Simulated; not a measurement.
# V(110) / 4 layers Cr(110) / V(110): conductance against the plane-wave cutoff

Aim: how far does the plane-wave cutoff move the conductance of V(110) / 4 layers Cr(110) / V(110), and what does each rung cost?

Main program and level: unnamed code; plane-wave DFT, PBE, PAW files; ballistic transport by layer matching (Landauer), zero bias.

Most raw output is cut from this account.

### Step 1. The starting structure

The cell holds 12 atoms: 8 V and 4 Cr. Cell: a = 2.621 Å, b = 2.621 Å, c = 24.526 Å, α = 90.0°, β = 90.0°, γ = 109.5°. It derives from V and Cr. Regions: lead, 8 atoms (8 V); films, 4 atoms (4 Cr). The structure is stacked along c, and the current runs across the ab planes.

### Step 2. Rung 1

This rung of a ladder sets the plane-wave cutoff to 150 eV, coarser than advised. Energies from -0.27 to 0.27 eV in steps of 0.036 eV cover the slope of the Fermi function at 300 K, so the program can form a conductance.

input.yaml reads:

```yaml
crystal:
  lattice:
    - [1.513, -2.1397051199, 0.0]
    - [1.513, 2.1397051199, 0.0]
    - [0.0, 0.0, 24.5264386734]
  atoms:
    - { symbol: V, position: [0.0, 0.0, 0.0436203794] }
    - { symbol: V, position: [0.5, 0.5, 0.1308611382] }
    - { symbol: V, position: [0.0, 0.0, 0.2181018969] }
    - { symbol: V, position: [0.5, 0.5, 0.3053426557] }
    - { symbol: Cr, position: [0.0, 0.0, 0.3867222763] }
    - { symbol: Cr, position: [0.5, 0.5, 0.4622407588] }
    - { symbol: Cr, position: [0.0, 0.0, 0.5377592412] }
    - { symbol: Cr, position: [0.5, 0.5, 0.6132777237] }
    - { symbol: V, position: [0.0, 0.0, 0.6946573443] }
    - { symbol: V, position: [0.5, 0.5, 0.7818981031] }
    - { symbol: V, position: [0.0, 0.0, 0.8691388618] }
    - { symbol: V, position: [0.5, 0.5, 0.9563796206] }
kpoints:
  mp_grid: { grid: [13, 13, 1] }
hamiltonian:
  xc: pbe
scf:
  occupations: { method: fermi_dirac, width: 0.1 }
output:
  transmission:
    leads: [[0, 1]]
    kmesh: [20, 20]
    e_range: [-0.27, 0.27]
    de: 0.036
basis:
  ecutwfc: 150
```

On the command line:

```
$ dft run input.yaml --threads 4 --pin off --max-ram 8192MiB --backend cpu --events-out ev --progress --plain --runs-dir out
```

Run time: 14 s. Hardware: 4 threads of Arm Neoverse V2, shared host; peak memory 0.52 GiB.

The run finished; it serves as a test, and its numbers are not taken as the result.

### Step 3. Rung 2

This rung of a ladder sets the plane-wave cutoff to 200 eV, coarser than advised.

input.yaml: that of step 2 with these lines changed.

```diff
@@ -31,2 +31,2 @@
 basis:
-  ecutwfc: 150
+  ecutwfc: 200
```

Wall time 19 s (4 threads); peak memory 0.59 GiB; 65 s of CPU time.

The run finished; it serves as a test, and its numbers are not taken as the result.

### Step 4. Rung 3

This rung of a ladder sets the plane-wave cutoff to 250 eV, coarser than advised.

input.yaml: that of step 3 with these lines changed.

```diff
@@ -31,2 +31,2 @@
 basis:
-  ecutwfc: 200
+  ecutwfc: 250
```

The job ended after 25 s (4 threads; peak memory 0.66 GiB).

The run finished; it serves as a test, and its numbers are not taken as the result.

### Step 5. Rung 4

This rung of a ladder sets the plane-wave cutoff to 300 eV, coarser than advised.

input.yaml: that of step 4 with these lines changed.

```diff
@@ -31,2 +31,2 @@
 basis:
-  ecutwfc: 250
+  ecutwfc: 300
```

The job ended after 30 s (4 threads; peak memory 0.74 GiB; 1.8 min of CPU time).

The run finished; it serves as a test, and its numbers are not taken as the result.

### Step 6. Rung 5

This rung of a ladder sets the plane-wave cutoff to 360 eV, coarser than advised.

input.yaml: that of step 5 with these lines changed.

```diff
@@ -31,2 +31,2 @@
 basis:
-  ecutwfc: 300
+  ecutwfc: 360
```

Run time: 42 s. Hardware: 4 threads; peak memory 0.86 GiB; 2.6 min of CPU time.

The run finished; it serves as a test, and its numbers are not taken as the result.

### Step 7. Rung 6

This rung of a ladder sets the plane-wave cutoff to 420 eV.

input.yaml: that of step 6 with these lines changed.

```diff
@@ -31,2 +31,2 @@
 basis:
-  ecutwfc: 360
+  ecutwfc: 420
```

Run time: 54 s. Hardware: 4 threads; peak memory 0.96 GiB.

This run has no spin polarisation, although Cr and V can carry a moment.

This step gave:

| Property | Result |
| --- | --- |
| free energy | -36810.3251 eV |
| energy at zero smearing | -36810.0714 eV |
| Fermi energy | 16.76 eV |
| cell area | 6.475 Å² |
| step of the lead's potential | 4.2 meV |
| ballistic conductance of the lead | 1.99e15 S/m² |
| estimated errors of the lead's conductance | 0, 7.5, 2.8 % (band edges, k-mesh, distance from neutral) |
| lead conductance per cell | 1.667 G₀ |
| conductance of the junction | 9.18e14 S/m² |
| junction conductance per cell | 0.7673 G₀ |
| estimated errors of the junction's conductance | 0.1, 0, 8.6, 2.4, 1.5 % (energy step, band edges, k-mesh, leads' steps, distance from neutral) |
| area resistance that the stack adds (contact term taken off, spin by spin) | 0.5877 fΩ m² |

Per spin. Table of transmission, zone mean by energy, zero at the Fermi level:

| energy (eV) | transmission, zone mean |
| --- | --- |
| -0.270 | 0.829 |
| -0.234 | 0.864 |
| -0.198 | 0.828 |
| -0.162 | 0.823 |
| -0.126 | 0.817 |
| -0.090 | 0.809 |
| -0.054 | 0.802 |
| -0.018 | 0.783 |
| 0.018 | 0.757 |
| 0.054 | 0.731 |
| 0.090 | 0.703 |
| 0.126 | 0.677 |
| 0.162 | 0.654 |
| 0.198 | 0.637 |
| 0.234 | 0.627 |
| 0.270 | 0.594 |

The lead's potential steps by 4.2 meV from period to period, small in itself. The program estimates the junction's conductance to 8.6 % from the k-mesh, 1.5 % from the leads' distance from neutral and 2.4 % from their steps.

### Step 8. Rung 7

This rung of a ladder sets the plane-wave cutoff to 500 eV.

input.yaml: that of step 7 with these lines changed.

```diff
@@ -31,2 +31,2 @@
 basis:
-  ecutwfc: 420
+  ecutwfc: 500
```

Elapsed: 76 s, on 4 threads; peak memory 1.1 GiB; 4.7 min of CPU time.

Numbers from this step:

| Item | Value |
| --- | --- |
| free energy | -36810.3458 eV |
| energy at zero smearing | -36810.0921 eV |
| junction conductance per cell | 0.7674 G₀ |
| estimated errors of the junction's conductance | 0.1, 0, 8.6, 1.6, 1.5 % (energy step, band edges, k-mesh, leads' steps, distance from neutral) |

The conductance of the junction is 9.2e14 S/m², 0.0054 % over the 9.2e14 S/m² of the last finished run, within the error estimates, leads' steps apart, of 8.6 and 8.6 %.

### Step 9. Rung 8

This rung of a ladder sets the plane-wave cutoff to 600 eV.

input.yaml: that of step 8 with these lines changed.

```diff
@@ -31,2 +31,2 @@
 basis:
-  ecutwfc: 500
+  ecutwfc: 600
```

Run time: 1.9 min. Hardware: 4 threads; peak memory 1.4 GiB.

This step gave:

* free energy: -36810.3552 eV
* energy at zero smearing: -36810.1016 eV
* ballistic conductance of the lead: 2.00e15 S/m²
* estimated errors of the lead's conductance: 0, 7.5, 2.7 % (band edges, k-mesh, distance from neutral)
* junction conductance per cell: 0.7673 G₀
* estimated errors of the junction's conductance: 0.1, 0, 8.6, 3.2, 1.4 % (energy step, band edges, k-mesh, leads' steps, distance from neutral)

The conductance of the junction is 9.2e14 S/m², 0.0033 % under the 9.2e14 S/m² of the last finished run, within the error estimates, leads' steps apart, of 8.6 and 8.6 %.

### Step 10. The ladder

Times are for 4 threads of Arm Neoverse V2, shared host. The series side by side:

| no. | rung (eV) | conductance of the junction (S/m²) | area resistance that the stack adds (contact term taken off, spin by spin) (fΩ m²) | time | memory (GiB) |
| --- | --- | --- | --- | --- | --- |
| 1 | 420 | 9.18e14 | 0.5877 | 54 s | 0.96 |
| 2 | 500 | 9.18e14 | 0.5877 | 76 s | 1.1 |
| 3 | 600 | 9.18e14 | 0.5877 | 1.9 min | 1.4 |

The runs together. Table of transmission, zone mean, 420 = 500 = 600 by energy, zero at the Fermi level:

| energy (eV) | transmission, zone mean, 420 = 500 = 600 |
| --- | --- |
| -0.270 | 0.829 |
| -0.234 | 0.864 |
| -0.198 | 0.828 |
| -0.162 | 0.823 |
| -0.126 | 0.817 |
| -0.090 | 0.809 |
| -0.054 | 0.802 |
| -0.018 | 0.783 |
| 0.018 | 0.757 |
| 0.054 | 0.731 |
| 0.090 | 0.703 |
| 0.126 | 0.677 |
| 0.162 | 0.654 |
| 0.198 | 0.637 |
| 0.234 | 0.627 |
| 0.270 | 0.594 |

### Step 11. Summary of results

```json
{
 "conductance, plane-wave cutoff 420": "0.9182×10¹⁵ S/m²",
 "conductance, plane-wave cutoff 500": "0.9183×10¹⁵ S/m²",
 "conductance, plane-wave cutoff 600": "0.9183×10¹⁵ S/m²"
}
```

In words: Over the ladder the conductance spans 72 %. Distance from the last rung (600, 1.9 min): 150: 41 % in 14 s; 200: 42 % in 19 s; 250: 12 % in 25 s; 300: 2.2 % in 30 s; 360: 0.090 % in 42 s; 420: 0.0022 % in 54 s; 500: 0.0033 % in 76 s. From 360 on, every rung lies within 2 % of the last, at 37 % of its time. That rung is coarser than advised, so other results of it aren't to be trusted. The area resistance, a difference of two terms and so more sensitive, spans 0.588 to 0.588 fΩ m² over the rungs at advised settings. The last rung is a reference, not a proven limit, and errors from the settings that all rungs share don't show in this ladder. The runs have no spin polarisation, although Cr can order magnetically, which would change the channels. Among the rungs at advised settings, the program's error estimate for the conductance, leads' steps apart, is near 8.6 %. Cr(110) is stretched by 4.9 % in plane to fit V(110), at its own atomic volume.

[Logs are printed without paths, hosts, clocks, repeated set-up lines and the standing remarks that a program may print on its own settings, such as how far it seeks lower states.]

[Hosts, paths, dates, database ids (printed as entryN), source tags and the programs' standing remarks are cut or masked in the printed files.]
